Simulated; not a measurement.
## (5,5) carbon nanotube bundle (80 atoms): a reference run and its variants

The cell holds 80 atoms: 80 C. Cell: a = 10.081 Å, b = 10.081 Å, c = 9.721 Å, α = 90.0°, β = 90.0°, γ = 120.0°. It derives from C (graphene). Graphene sheet (a = 2.46 Å) rolled into a (5,5) tube of diameter 6.78 Å, 4 periods, hexagonal bundle with 3.3 Å between walls; minimised with a classical potential (one cell length free).

Geometry: as built.

Reference run: Kohn-Sham DFT, PBE+D3(BJ), PAW (set soft_2), plane waves, cutoff 420 eV, k-mesh 2×2×2, fermi-dirac smearing of 0.05 eV.

- r.m.s. force component: 0.2098 eV/Å
- pressure: 11.03 GPa
- SCF cycles: 8
- time: 4.9 min on 4 threads of Arm Neoverse V2, shared host

In doubt: Bader basins on short bonds can need a finer grid (in some of the runs), which bears on Bader charges.

Q: Estimate how much each variant changes the results, and its time and memory.
- cutoff 250 eV
- own harder PAW set (820 eV)
- Γ point alone
- dispersion D3(BJ)+ATM
- cutoff 500 eV

Differences are against the plane-wave reference (Kohn-Sham DFT, PBE+D3(BJ), PAW (set soft_2), plane waves), whose r.m.s. force component is 0.210 eV/Å. Energies are set beside the reference only for runs with its functional, potentials and electron count. The program adds a Pulay correction for the finite basis to its stress, so pressure follows the cutoff otherwise than in a code without one. Times are for 4 threads of Arm Neoverse V2, shared host. The reference's time includes Bader charges and grids, which some other runs skip.

```csv
run,"Δ force, r.m.s. (meV/Å)",share of r.m.s. force (%),Δ energy (meV/atom),Δ pressure (GPa),cycles,time,host memory (GiB)
reference,-,-,-,-,8,4.9 min,4.2
cutoff 250 eV,152,72.3,541,8.64,9,19 s,2.3
own harder PAW set (820 eV),0.673,0.321,-,-0.0362,10,96 s,5.8
Γ point alone,275,131,-3.07,-0.103,8,6 s,0.90
dispersion D3(BJ)+ATM,2.01,0.957,-,0.0605,8,38 s,4.2
cutoff 500 eV,0.163,0.0779,-2.67,0.0094,9,49 s,5.3
```

Among the changes of functional, dispersion, potentials or spin set against this reference, dispersion D3(BJ)+ATM moves the forces most, by 2.0 meV/Å r.m.s. (0.96 %). Among numerical settings the force difference runs from 0.16 meV/Å (cutoff 500 eV) to 275 meV/Å (Γ point alone). 

[Logs are printed without paths, hosts, clocks, repeated set-up lines and the standing remarks that a program may print on its own settings, such as how far it seeks lower states.]

[Hosts, paths, dates, database ids (printed as entryN), source tags and the programs' standing remarks are cut or masked in the printed files.]
